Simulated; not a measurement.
## Generalised stacking fault on (111) (glide set) of a Ge-Sn solid solution (48 atoms): a reference run and its variants

The cell holds 48 atoms: 34 Ge and 14 Sn. Cell: a = 8.334 Å, b = 7.218 Å, c = 20.518 Å, α = 90.0°, β = 89.0°, γ = 90.0°. It derives from Ge and Sn. Diamond-structure Ge lattice (a = 5.8932 Å, the value set for the mixture), cell with z along [111], 2 x 1 x 2 periods; the third cell vector is tilted by 0.083 of 1/2[1-10] and lengthened by 0.1 Å, so the cell holds one fault (glide set); displaced by a Gaussian of 0.01 Å; 14 of 48 Ge sites given to Sn at random (lattice constant by Vegard's rule between Ge and Sn).

Geometry: as built.

Reference run: Kohn-Sham DFT, PBE, PAW (set soft_2), plane waves, cutoff 420 eV, k-mesh 2×2×1, gaussian smearing of 0.025 eV.

* r.m.s. force component: 1.128 eV/Å
* pressure: 5.95 GPa
* spacing of highest filled and lowest empty level: 0.0023 eV
* SCF cycles: 9
* time: 1.8 min on 4 threads of Arm Neoverse V1, shared host

Q: Estimate how much each variant changes the results, and its time and memory.
- cutoff 350 eV
- functional RPBE
- k-mesh 3×3×2
- functional r2SCAN (500 eV)
- support functions low
- support functions medium

Differences are against the plane-wave reference (Kohn-Sham DFT, PBE, PAW (set soft_2), plane waves), whose r.m.s. force component is 1.13 eV/Å. Energies are set beside the reference only for runs with its functional, potentials and electron count. The program adds a Pulay correction for the finite basis to its stress, so pressure follows the cutoff otherwise than in a code without one. Times are for 4 threads of Arm Neoverse V1, shared host. The reference's time includes the DOS and grids, which some other runs skip.

| run | Δ force, r.m.s. (meV/Å) | share of r.m.s. force (%) | Δ energy (meV/atom) | Δ pressure (GPa) | cycles | time | host memory (GiB) |
| --- | --- | --- | --- | --- | --- | --- | --- |
| reference | - | - | - | - | 9 | 1.8 min | 5.4 |
| cutoff 350 eV | 1.32 | 0.117 | 6.95 | 0.0376 | 9 | 80 s | 6.3 |
| functional RPBE | 31.1 | 2.76 | - | 1.63 | 8 | 1.7 min | 5.4 |
| k-mesh 3×3×2 | 46.0 | 4.08 | -24.5 | -0.388 | 8 | 7.6 min | 4.8 |
| functional r2SCAN (500 eV) | 44.6 | 3.96 | - | -2.50 | 8 | 3 min | 6.0 |
| support functions low | 0.409 | 0.0363 | -1.39 | 0.0017 | 11 | 2.5 min | 2.5 |
| support functions medium | 0.403 | 0.0357 | -1.39 | 0.0017 | 12 | 2.6 min | 2.5 |

Among the changes of functional, dispersion, potentials or spin set against this reference, functional r2SCAN (500 eV) moves the forces most, by 45 meV/Å r.m.s. (4.0 %). Among numerical settings the force difference runs from 0.40 meV/Å (support functions medium) to 46 meV/Å (k-mesh 3×3×2). The tighter setting k-mesh 3×3×2 moves forces by 4.1 %, so the reference isn't converged in that respect. At 48 atoms the fastest of the runs at a preset level, support functions low, takes roughly 1.4 times the time of plane waves (whose run also made extra analyses, so the like-for-like ratio is larger), in 11 SCF cycles against 9. Differences between support functions and plane waves include what basis error the plane-wave run still has. 

[Hosts, paths, dates, database ids (printed as entryN), source tags and the programs' standing remarks are cut or masked in the printed files.]
